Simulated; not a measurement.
# VSi2: valence-band photoemission, part 2 of 4

Aim: the valence spectrum of VSi2 from He I to hard X-rays, and which orbitals make each feature.

DFT, PBE, plane-wave PAW, default files, scalar-relativistic (the session's first sound run).

So far: Set-up; The base run.

## 2. The base run (continued)

Shapes are the site's partial DOS without matrix elements, which overweights lines from ligand s bands. Emission peaks, by row:

| line | energy (eV) | height (%) |
| --- | --- | --- |
| V L-alpha | -1.7 | 100 |
| Si K-beta | -8.8 | 26.15 |
| Si K-beta | -5.1 | 61.68 |
| Si K-beta | -4.25 | 60.02 |
| Si K-beta | -2 | 100 |
| Si K-beta, E along x | -8.8 | 25.26 |
| Si K-beta, E along x | -5.3 | 63.05 |
| Si K-beta, E along x | -4.2 | 62.26 |
| Si K-beta, E along x | -1.9 | 102.6 |
| Si K-beta, E along y | -8.8 | 25.26 |
| Si K-beta, E along y | -5.3 | 63.05 |
| Si K-beta, E along y | -4.2 | 62.26 |
| Si K-beta, E along y | -1.9 | 102.6 |
| Si K-beta, E along z | -8.85 | 27.92 |
| Si K-beta, E along z | -4.95 | 61.59 |
| Si K-beta, E along z | -2.25 | 100.1 |
| Si L2,3 | -11.65 | 71.53 |
| Si L2,3 | -10.5 | 82.83 |
| Si L2,3 | -8.85 | 83.4 |
| Si L2,3 | -7.05 | 100 |
| Si L2,3 | -5.05 | 46.04 |
| Si L2,3 | -4.2 | 39.23 |
| Si L2,3 | -3 | 55.56 |

Table of broadened DOS, unweighted empty DOS by E, zero at the Fermi level; read off at these points:

E (eV), broadened DOS, unweighted empty DOS (states/eV/cell) and a bar:
```
    -0.93       0.00 
    -0.62       0.01 
    -0.42       0.15 #
    -0.12       1.55 #####
    -0.03       2.37 ########
     0.17       3.53 ############
     0.28       3.65 #############
     0.38       3.51 ############
     0.68       2.14 ########
     0.97       1.23 ####
     1.27       4.22 ###############
     1.48       6.71 #######################
     1.77       7.85 ###########################
     2.08       8.44 ##############################
     2.17       8.58 ##############################
     2.27       8.47 ##############################
     2.58       6.75 ########################
     2.88       5.70 ####################
     3.08       6.57 #######################
     3.27       7.28 #########################
     3.38       7.28 #########################
     3.67       6.51 #######################
     3.88       6.11 #####################
     4.17       5.48 ###################
     4.47       5.22 ##################
     4.67       5.23 ##################
     4.97       4.52 ################
     5.28       4.41 ###############
     5.58       4.41 ###############
     5.78       4.46 ################
     6.08       4.23 ###############
     6.38       3.96 ##############
     6.58       4.30 ###############
     6.88       4.82 #################
```

ELF of down spins in the ab plane at fractional z = 0.167, with atoms of V and Si within 0.2 Å of it. It is the smooth field of the valence electrons, not physical close to the nuclei.

Values, 14 rows by 14 columns, each cell a mean:
```
0.64 0.68 0.71 0.70 0.66 0.59 0.54 0.58 0.50 0.34 0.29 0.36 0.58 0.66
0.59 0.59 0.61 0.58 0.53 0.51 0.59 0.57 0.33 0.33 0.30 0.35 0.62 0.66
0.38 0.31 0.28 0.28 0.35 0.51 0.66 0.52 0.28 0.35 0.30 0.55 0.69 0.57
0.19 0.22 0.19 0.15 0.26 0.56 0.69 0.53 0.29 0.32 0.53 0.69 0.54 0.28
0.48 0.56 0.44 0.19 0.25 0.56 0.67 0.58 0.48 0.57 0.66 0.53 0.27 0.25
0.74 0.74 0.60 0.21 0.25 0.51 0.60 0.59 0.59 0.60 0.50 0.23 0.28 0.61
0.71 0.73 0.49 0.17 0.31 0.49 0.53 0.54 0.53 0.46 0.27 0.20 0.57 0.74
0.73 0.62 0.27 0.25 0.46 0.56 0.57 0.57 0.55 0.41 0.19 0.32 0.68 0.74
0.55 0.28 0.24 0.53 0.64 0.59 0.57 0.63 0.64 0.43 0.18 0.33 0.62 0.68
0.21 0.28 0.55 0.68 0.53 0.35 0.41 0.62 0.68 0.44 0.18 0.19 0.30 0.31
0.32 0.54 0.70 0.53 0.31 0.27 0.34 0.61 0.65 0.43 0.24 0.18 0.19 0.21
0.58 0.67 0.60 0.30 0.37 0.32 0.39 0.61 0.57 0.47 0.46 0.49 0.51 0.52
0.64 0.66 0.49 0.27 0.28 0.32 0.52 0.58 0.54 0.58 0.65 0.70 0.69 0.65
0.65 0.66 0.58 0.47 0.47 0.55 0.57 0.54 0.58 0.61 0.60 0.62 0.67 0.67
```
Columns run along a (4.5 Å), rows up along b (4.5 Å). Atoms in or near the plane, at fractional coordinates: V at (0.00, 0.50), Si at (0.32, 0.16), Si at (0.68, 0.84).

Electrostatic potential energy in the ab plane at fractional z = 0.167, with atoms of V and Si within 0.2 Å of it. With pseudopotentials it is smooth inside the atoms' cores, unlike the true potential.

Values in eV, 14 rows by 14 columns, each cell a mean:
```
 12   9   4   1   5  10  12   7 -10 -32 -40 -31  -8   8
 13  12  10  10  12  13  10  -4 -33 -46 -47 -32  -4  10
 13  11  11  12  13  13   5 -17 -43 -48 -43 -18   5  13
  4  -1  -1   7  12  11   2 -19 -36 -35 -19   3  11  11
-13 -16 -13   1  10  11   5  -6 -14  -8   4  10   8  -3
-14 -15 -17  -1  11  13  10   7   7  10  12   9  -5 -16
 -7 -14 -14   5  13  13  12  12  12  13  12   0 -15 -12
-12 -15  -4  11  13  11   9  10  12  13  10  -8 -17 -11
-15  -5   8  11   7  -1  -3   3   9  12   8  -9 -17 -17
  2   9  10   1 -16 -29 -25  -8   8  12  10  -1  -8  -7
 12  12   5 -20 -40 -46 -35 -10   9  13  12   9   7   9
 13   8 -10 -39 -47 -46 -28  -1  12  13  13  11  12  13
 12   5 -17 -40 -44 -33  -8   8  12  11   7   5   8  11
 10   4 -12 -26 -23  -7   7  11   8  -2 -12 -12   0   8
```
Columns run along a (4.5 Å; values clipped at the 3rd and 97th percentile), rows up along b (4.5 Å). Atoms in or near the plane, at fractional coordinates: V at (0.00, 0.50), Si at (0.32, 0.16), Si at (0.68, 0.84).

Valence density in the ab plane at fractional z = 0.167, with atoms of V and Si within 0.2 Å of it. It is the smooth field of the valence electrons, not physical close to the nuclei.

Values in e/Å³, 14 rows by 14 columns, each cell a mean:
```
 0  0  0  0  0  0  0  0  0  0  0  0  0  0
 0  0  0  0  0  0  0  0  0  0  0  0  0  0
 0  0  0  0  0  0  0  0  0  0  0  0  0  0
 1  1  1  0  0  0  0  0  0  0  0  0  0  0
 3  3  2  1  0  0  0  0  0  0  0  0  0  1
 9  8  3  1  0  0  0  0  0  0  0  0  1  4
15  9  2  0  0  0  0  0  0  0  0  1  4 11
11  5  1  0  0  0  0  0  0  0  0  1  5 11
 3  1  0  0  0  0  0  0  0  0  0  1  4  5
 1  0  0  0  0  0  0  0  0  0  0  1  1  1
 0  0  0  0  0  0  0  0  0  0  0  0  0  0
 0  0  0  0  0  0  0  0  0  0  0  0  0  0
 0  0  0  0  0  0  0  0  0  0  0  0  0  0
 0  0  0  0  0  0  0  0  0  0  0  0  0  0
```
Columns run along a (4.5 Å), rows up along b (4.5 Å). Atoms in or near the plane, at fractional coordinates: V at (0.00, 0.50), Si at (0.32, 0.16), Si at (0.68, 0.84).

The spectra weight each projected shell by its atomic cross section (Dirac–Hartree–Slater) and angular factor, for linear light with the analyser at 10° from the polarisation. Broadening, on top of any smearing of the DOS itself: a Gaussian of 0.45 eV and a Lorentzian of 0.05 eV plus 0.05 times the binding energy (full widths), Fermi edge at 20 K. Curves are cut 10 eV under the photon energy, above any shell that the free atom's threshold puts out of reach, or at the lower edge of the window: 11.2 eV at 21.2 eV, 15.2 eV at 40.8 eV, 15.2 eV at 60 eV, 15.2 eV at 1486.7 eV and 15.2 eV at 9251.7 eV. A star in tables and legends marks shells that hold the states left over by the projection (2.1 % of the filled ones), a stand-in for orbitals that the files don't project on. Dipole terms alone, which is rough above 3 keV; no background, satellites or final-state effects.

How the area divides among the shells (%):

| shell | 21.2 eV | 40.8 eV | 60 eV | 1486.7 eV | 9251.7 eV |
| --- | --- | --- | --- | --- | --- |
| V 4s | 0.5 | 0.5 | 0.4 | 4.8 | 11.2 |
| V 3d | 80.2 | 80.9 | 77.3 | 16.8 | 0.9 |
| Si 3s | 6.8 | 9.4 | 8.6 | 62.1 | 85.0 |
| Si 3p | 12.1 | 9.2 | 13.6 | 15.5 | 2.5 |

At this lattice the functional leaves a pressure of 3.9 GPa, which widens the bands against the functional's own equilibrium. The starting moments died away, so the state found is non-magnetic. At the Fermi level the DOS is 6.44 states/eV a cell, and on the broadened curves V 3d holds 81 % of the total there.

## 3. With PBEsol

This step: DFT, PBEsol, plane-wave PAW, default files, scalar-relativistic.

The run is repeated with PBEsol on the same cell, to see how much the levels hang on the functional.

File input.yaml:

```yaml
crystal:
  lattice:
    - [4.5347995798, 0.0, 0.0]
    - [-2.2673997899, 3.9272516372, 0.0]
    - [0.0, 0.0, 6.31890063]
  atoms:
    - { symbol: V, position: [0.5, 0.0, 0.5], spin: 2.0 }
    - { symbol: V, position: [0.5, 0.5, 0.8333333333], spin: 2.0 }
    - { symbol: V, position: [0.0, 0.5, 0.1666666667], spin: 2.0 }
    - { symbol: Si, position: [0.32498645, 0.162493225, 0.1666666667] }
    - { symbol: Si, position: [0.837506775, 0.162493225, 0.8333333333] }
    - { symbol: Si, position: [0.162493225, 0.32498645, 0.5] }
    - { symbol: Si, position: [0.67501355, 0.837506775, 0.1666666667] }
    - { symbol: Si, position: [0.162493225, 0.837506775, 0.8333333333] }
    - { symbol: Si, position: [0.837506775, 0.67501355, 0.5] }
magnetization:
  spin_polarized: true
kpoints:
  mp_grid: { grid: [12, 12, 6] }
  band_path:
    path:
      - [[0.0, 0.0, 0.0], [0.5, 0.0, 0.0], [0.333333, 0.333333, 0.0], [0.0, 0.0, 0.0], [0.0, 0.0, 0.5], [0.5, 0.0, 0.5], [0.333333, 0.333333, 0.5], [0.0, 0.0, 0.5]]
      - [[0.5, 0.0, 0.5], [0.5, 0.0, 0.0]]
      - [[0.333333, 0.333333, 0.5], [0.333333, 0.333333, 0.0]]
    npoints: 10
scf:
  occupations: { method: fermi_dirac, width: 0.05 }
  n_extra_bands: 22
hamiltonian:
  xc: pbesol
  pseudopotentials: { kind: paw }
output:
  forces: true
  stress: true
  dos:
    projected: true
    de: 0.05
    e_range: [-30, 12]
    nscf_kmesh: { grid: [18, 18, 10] }
  fatbands: true
```

Started as:

```
$ dft run input.yaml --threads 2 --pin off --max-ram 4096MiB --backend cpu --events-out ev --progress --plain --runs-dir out
```

Numbers of over 12 decimals in the logs are rounded to 6 here.

Output:

```text
[...]
Crystal: 9 atoms, lattice volume = 112.535 Å³
Basis set: ecut = 420 eV, 2187 PW (Γ), exchange–correlation on 64×64×90 points (8 copies of the dense FFT grid, shifted against one another)
Bands: 54, of which v1, the nominal top of the filled ones, is band 32 counted from 1 (31 counted from 0)
Symmetry: 12 space group operations
[...]
k-points: 76 of 864 (time reversal used)
[...]
Starting moments: Σ|m| = 6 μB on 3 of 9 sites
[...]
SCF iter   1: F=—  HF=-12393.130025 eV  |F-HF|=—  |Δ(HF+E_count)|=         —  Δρ=1.12e-1 (↑1.12e-1 ↓5.11e-2)  dr2=6.06e0  dr2_m=6.36e0  M=0.630 μB ∫|m|=0.821 μB  β_m=0.30  ethr=3.10e-3  ⟨swp⟩=5.6  Hψ=33047  notcnv=0  defer=382
[...]
SCF iter  12: F=-12390.170585 eV  HF=-12390.170585 eV  |F-HF|=7.28e-11  |Δ(HF+E_count)|=  4.37e-11  Δρ=1.35e-7 (↑1.35e-7 ↓9.46e-8)  dr2=8.10e-11  dr2_m=5.14e-13  M=0.000 μB ∫|m|=0.000 μB  ethr=2.30e-12  ⟨swp⟩=7.5  Hψ=38319  notcnv=0
SCF 1 converged in 12 iterations: F = -12390.170585 eV  dr2 = 8.10e-11
[...]
NSCF: frozen V_eff on 93 k-points
[...]
SCF converged after 12 iterations
Magnetization: 0.0000 μB (31.5000 up, 31.5000 down)
Absolute magnetization: 0.0000 μB (∫|ρ↑−ρ↓|, with the PAW one-centre terms)
[...]
Per-site moments (μB) at R_I (Å): [(9.881114266391156e-7, 1.026635), (9.881114263486356e-7, 1.026635), (9.881114264115134e-7, 1.026635), (-2.440133152357009e-8, 1.015911), (-2.4401331465216406e-8, 1.015911), (-2.4401331553528657e-8, 1.015911), (-2.4401331450969322e-8, 1.015911), (-2.4401331450810262e-8, 1.015911), (-2.440133164219283e-8, 1.015911)]
Free energy (F): -12390.170585 eV
[...]
Internal energy: -12390.122620 eV  (E = F + TS)
E sigma→0 (E₀):  -12390.146603 eV
Entropy (-TS):   -0.047965 eV (-5.329 meV/atom)
Fermi energy:    14.307549 eV
[...]
--- Forces (eV/Å), atoms counted from 1 ---
  atom   1  V      0.00000000     0.00000000     0.00000000
  atom   2  V      0.00000000     0.00000000    -0.00000000
  atom   3  V     -0.00000000    -0.00000000     0.00000000
  atom   4  Si     0.07391677     0.04267587     0.00000000
  atom   5  Si    -0.07391677     0.04267587    -0.00000000
  atom   6  Si     0.00000000     0.08535174     0.00000000
  atom   7  Si    -0.07391677    -0.04267587     0.00000000
  atom   8  Si     0.07391677    -0.04267587    -0.00000000
  atom   9  Si     0.00000000    -0.08535174     0.00000000
  max |Σ_I F_I| component: 9.71e-17 eV/Å
--- Stress (GPa, compression-positive) ---
       -1.148071      -0.000000       0.000000
        0.000000      -1.148071       0.000000
        0.000000      -0.000000      -0.189920
  P = ⅓ Tr σ = -0.8287 GPa (-8.287 kbar)
--- Band table (eV; the first three rows and the last of 152) ---
  k-point 0 ↑: bands = [... 28 lower, 12.1534, 12.4580, 12.4580, 12.5757, 14.6725, 16.4615, 16.8001, 16.8001, ... 18 higher]
  k-point 1 ↑: bands = [... 28 lower, 12.3811, 12.5459, 12.5581, 12.9768, 14.8369, 16.5345, 16.7284, 16.8577, ... 18 higher]
  k-point 2 ↑: bands = [... 28 lower, 12.3543, 12.4775, 12.6436, 14.1033, 15.0470, 16.5935, 16.7185, 16.7271, ... 18 higher]
  k-point 75 ↓: bands = [... 28 lower, 13.8447, 13.8447, 14.2091, 14.2091, 14.8476, 15.6483, 16.1704, 16.1704, ... 18 higher]
```

Run time: 4.5 min. Hardware: 2 threads of Arm Neoverse V2, shared host; peak memory 1.3 GiB; 8.9 min of CPU time.

This step gave:

- free energy: -12390.1706 eV
- energy at zero smearing: -12390.1466 eV
- smearing term TS: 0.04797 eV
- Fermi energy: 14.31 eV
- pressure: -0.8287 GPa
- DOS at the Fermi level: 6.491 states/eV/cell

The electronic bands at the labelled points (eV, zero at the Fermi level; # counts the bands kept):

| point | up #18 | up #19 | up #20 | up #21 | down #18 | down #19 | down #20 | down #21 |
| --- | --- | --- | --- | --- | --- | --- | --- | --- |
| Γ | -1.85 | -1.85 | -1.73 | 0.37 | -1.85 | -1.85 | -1.73 | 0.37 |
| halfway | -1.40 | -1.05 | -1.05 | 0.13 | -1.40 | -1.05 | -1.05 | 0.13 |
| M | -0.59 | -0.13 | 0.05 | 0.43 | -0.59 | -0.13 | 0.05 | 0.43 |
| halfway | -0.87 | -0.03 | 0.12 | 0.36 | -0.87 | -0.03 | 0.12 | 0.36 |
| K | -1.20 | 0.16 | 0.16 | 0.30 | -1.20 | 0.16 | 0.16 | 0.30 |
| halfway | -1.06 | -0.88 | -0.64 | 0.07 | -1.06 | -0.88 | -0.64 | 0.07 |
| Γ | -1.85 | -1.85 | -1.73 | 0.37 | -1.85 | -1.85 | -1.73 | 0.37 |
| halfway | -1.79 | -1.70 | -0.75 | 0.66 | -1.79 | -1.70 | -0.75 | 0.66 |
| A | -1.90 | -1.63 | 0.56 | 0.56 | -1.90 | -1.63 | 0.56 | 0.56 |
| halfway | -1.50 | -1.42 | 0.29 | 0.58 | -1.50 | -1.42 | 0.29 | 0.58 |
| L | -1.28 | -0.47 | -0.06 | 0.85 | -1.28 | -0.47 | -0.06 | 0.85 |
| halfway | -0.40 | -0.31 | -0.13 | 0.72 | -0.40 | -0.31 | -0.13 | 0.72 |
| H | -0.46 | -0.10 | -0.10 | 0.54 | -0.46 | -0.10 | -0.10 | 0.54 |
| halfway | -1.32 | -1.25 | 0.22 | 0.65 | -1.32 | -1.25 | 0.22 | 0.65 |
| A | -1.90 | -1.63 | 0.56 | 0.56 | -1.90 | -1.63 | 0.56 | 0.56 |
| jump to L | -1.28 | -0.47 | -0.06 | 0.85 | -1.28 | -0.47 | -0.06 | 0.85 |
| halfway | -0.64 | -0.55 | -0.01 | 0.62 | -0.64 | -0.55 | -0.01 | 0.62 |
| M | -0.59 | -0.13 | 0.05 | 0.43 | -0.59 | -0.13 | 0.05 | 0.43 |
| jump to H | -0.46 | -0.10 | -0.10 | 0.54 | -0.46 | -0.10 | -0.10 | 0.54 |
| halfway | -0.80 | 0.07 | 0.15 | 0.39 | -0.80 | 0.07 | 0.15 | 0.39 |
| K | -1.20 | 0.16 | 0.16 | 0.30 | -1.20 | 0.16 | 0.16 | 0.30 |

Of the projections kept (V s, V d, Si s, Si p, not projected), the largest for each band there; the rest of the weight can lie on other orbitals:

| point | up #18 | up #19 | up #20 | up #21 | down #18 | down #19 | down #20 | down #21 |
| --- | --- | --- | --- | --- | --- | --- | --- | --- |
| Γ | V d 0.67 | V d 0.67 | Si p 0.67 | V d 0.89 | V d 0.67 | V d 0.67 | Si p 0.67 | V d 0.89 |
| M | V d 0.82 | V d 0.89 | V d 0.69 | V d 0.88 | V d 0.82 | V d 0.89 | V d 0.69 | V d 0.88 |
| K | V d 0.64 | V d 0.81 | V d 0.81 | V d 0.92 | V d 0.64 | V d 0.81 | V d 0.81 | V d 0.92 |
| Γ | V d 0.67 | V d 0.67 | Si p 0.67 | V d 0.89 | V d 0.67 | V d 0.67 | Si p 0.67 | V d 0.89 |
| A | V d 0.61 | V d 0.91 | V d 0.91 | V d 0.91 | V d 0.61 | V d 0.91 | V d 0.91 | V d 0.91 |
| L | V d 0.45 | V d 0.79 | V d 0.81 | V d 0.83 | V d 0.45 | V d 0.79 | V d 0.81 | V d 0.83 |

The DOS has structure finer than the step of the table below, so its rows give means over 1 eV, whole bins alone (the curve runs from -15.1 to 7.38 eV). Peaks (eV: height): total -1.7: 12.8, 1.5: 8.78, 2.3: 9.89, 3.4: 9.45; Si 3p -1.8: 4.64, 4.7: 3.31, 6.7: 3.16, 7.0: 2.91; V 3d -1.7: 7.67, 0.1: 5.65, 1.5: 6.86, 2.1: 6.49; Si 3s -8.8: 1.26, -7.0: 1.30, 2.6: 1.24, 3.4: 1.75; V 4p* 5.8: 1.36, 6.2: 1.35, 6.7: 1.66, 7.3: 1.70.

* holds the states left over by the projection beside any projected weight of its own. DOS against E, zero at the Fermi level; means over each step; values in states/eV/cell:

| E (eV) | total | Si 3p | V 3d | Si 3s | V 4p* | V 4s |
| --- | --- | --- | --- | --- | --- | --- |
| -14 | 0.0307 | 0.00120 | 4.8e-5 | 0.0174 | 3.0e-5 | 0.0120 |
| -13 | 0.660 | 0.111 | 0.00301 | 0.363 | 0.00363 | 0.179 |
| -12 | 1.33 | 0.398 | 0.0201 | 0.728 | 0.0177 | 0.168 |
| -11 | 1.41 | 0.516 | 0.0446 | 0.737 | 0.0234 | 0.0845 |
| -10 | 1.62 | 0.653 | 0.0995 | 0.788 | 0.0261 | 0.0532 |
| -9 | 1.99 | 0.884 | 0.182 | 0.835 | 0.0249 | 0.0691 |
| -8 | 1.66 | 0.721 | 0.180 | 0.688 | 0.0238 | 0.0499 |
| -7 | 2.31 | 0.901 | 0.294 | 0.985 | 0.0414 | 0.0889 |
| -6 | 2.21 | 1.39 | 0.304 | 0.391 | 0.0352 | 0.0932 |
| -5 | 3.11 | 2.02 | 0.533 | 0.401 | 0.0618 | 0.100 |
| -4 | 2.98 | 1.80 | 0.644 | 0.357 | 0.0697 | 0.111 |
| -3 | 4.41 | 2.22 | 1.39 | 0.521 | 0.157 | 0.112 |
| -2 | 9.05 | 3.62 | 4.67 | 0.343 | 0.342 | 0.0798 |
| -1 | 4.52 | 1.06 | 3.12 | 0.155 | 0.172 | 0.0146 |
| 0 | 3.89 | 0.439 | 3.20 | 0.0689 | 0.168 | 0.0154 |
| 1 | 2.70 | 0.304 | 2.18 | 0.114 | 0.0841 | 0.0164 |
| 2 | 8.25 | 1.48 | 5.61 | 0.733 | 0.304 | 0.120 |
| 3 | 6.51 | 1.56 | 2.85 | 1.02 | 0.626 | 0.463 |
| 4 | 5.72 | 2.05 | 1.65 | 0.848 | 0.716 | 0.451 |
| 5 | 4.81 | 2.05 | 0.967 | 0.483 | 0.964 | 0.341 |
| 6 | 4.15 | 1.93 | 0.590 | 0.256 | 1.07 | 0.308 |

This run's widths, added to any smearing of the DOS itself: Gaussian 0.2 eV, Lorentzian 0.2 eV plus 0.05 an eV of depth. Intensity against binding energy, zero at the Fermi level; values in % of the maximum within 13 eV:

| binding energy (eV) | 21.2 eV | 60 eV | 600 eV | 1486.7 eV | 5950 eV |
| --- | --- | --- | --- | --- | --- |
| -1 | 1.91 | 1.91 | 2.00 | 2.22 | 2.07 |
| 0 | 31.6 | 31.2 | 27.9 | 25.1 | 13.2 |
| 1 | 57.7 | 57.3 | 54.3 | 52.5 | 33.9 |
| 2 | 80.8 | 81.3 | 85.7 | 90.5 | 68.5 |
| 3 | 28.9 | 29.9 | 40.6 | 56.5 | 71.9 |
| 4 | 15.7 | 16.7 | 26.4 | 39.8 | 54.4 |
| 5 | 13.5 | 14.7 | 26.2 | 41.9 | 60.2 |
| 6 | 8.21 | 9.10 | 19.1 | 34.4 | 56.5 |
| 7 | 7.76 | 8.88 | 23.7 | 51.5 | 99.4 |
| 8 | 5.44 | 6.34 | 17.9 | 39.5 | 76.6 |
| 9 | 5.12 | 6.14 | 18.9 | 42.8 | 84.0 |
| 10 | 3.55 | 4.54 | 16.4 | 39.1 | 79.2 |
| 11 | 1.89 | 3.29 | 14.1 | 35.2 | 73.9 |
| 12 | - | 2.50 | 12.4 | 32.4 | 70.8 |
| 13 | - | 1.29 | 6.93 | 18.8 | 43.0 |
| 14 | - | 0.455 | 2.07 | 5.43 | 12.2 |
| 15 | - | 0.240 | 0.876 | 2.15 | 4.63 |

Maxima picked by a test of local sharpness, so broad peaks and shoulders can be missing; peaks within 0.45 eV of a curve's cut are left out. Valence peaks, by row:

| photon energy (eV) | binding energy (eV) | height (% of the maximum within 13 eV) | main shell | its share (%) |
| --- | --- | --- | --- | --- |
| 21.2 | 4.95 | 13.6 | V 3d | 76.35 |
| 21.2 | 1.75 | 100 | V 3d | 94.93 |
| 21.2 | 0.2 | 41.19 | V 3d | 98.07 |
| 60 | 8.75 | 6.438 | V 3d | 51.89 |
| 60 | 6.95 | 8.907 | V 3d | 59.46 |
| 60 | 5 | 14.71 | V 3d | 68.95 |
| 60 | 1.75 | 100 | V 3d | 93.15 |
| 60 | 0.2 | 40.69 | V 3d | 97.42 |
| 600 | 8.85 | 19.36 | Si 3s | 60.78 |
| 600 | 7 | 23.71 | Si 3s | 57.55 |
| 600 | 5.05 | 26.32 | Si 3p | 40.93 |
| 600 | 4.15 | 26.89 | Si 3p | 37.82 |
| 600 | 1.75 | 100 | V 3d | 76.05 |
| 600 | 0.2 | 36.47 | V 3d | 88.75 |
| 1487 | 11.6 | 35.12 | Si 3s | 83.01 |
| 1487 | 10.45 | 40.77 | Si 3s | 82.71 |
| 1487 | 8.85 | 43.49 | Si 3s | 78.19 |
| 1487 | 7.05 | 51.66 | Si 3s | 76.64 |
| 1487 | 5.05 | 42.18 | Si 3s | 45.36 |
| 1487 | 4.15 | 40.63 | Si 3s | 41.1 |
| 1487 | 1.8 | 100 | V 3d | 58.29 |
| 5950 | 11.65 | 75.44 | Si 3s | 86.39 |
| 5950 | 10.45 | 84.07 | Si 3s | 89.92 |
| 5950 | 8.85 | 85.08 | Si 3s | 89.59 |
| 5950 | 7.05 | 100 | Si 3s | 88.76 |
| 5950 | 5.05 | 60.65 | Si 3s | 70.7 |
| 5950 | 4.2 | 55.52 | Si 3s | 67.44 |
| 5950 | 2.7 | 73.19 | Si 3s | 65.44 |

Spectra as before, but with a recipe of its own (widths, and in some runs the light), which changes peak heights and what is resolved: Gaussian 0.2 eV, Lorentzian 0.2 eV plus 0.05 times the binding energy, unpolarised light, analyser at 54.7°, Fermi edge at 20 K; some photon energies differ too.

Side by side:

| quantity | this run | base run | difference |
| --- | --- | --- | --- |
| DOS at the Fermi level (states/eV/cell) | 6.4909 | 6.4426 | 0.0483 |

No moment survives the cycle: this start ends non-magnetic.

[end of part 2 of 4]

[Logs are printed without paths, hosts, clocks, repeated set-up lines and the standing remarks that a program may print on its own settings, such as how far it seeks lower states.]

[Hosts, paths, dates, database ids (printed as entryN), source tags and the programs' standing remarks are cut or masked in the printed files.]

[Maps of the electrostatic potential energy from the program leave out the sawtooth potential of an applied field or a dipole correction, so their vacuum need not be flat; work functions include it.]

[Peak lists hold at most the 14 tallest peaks of each spectrum; further lines can be left out.]
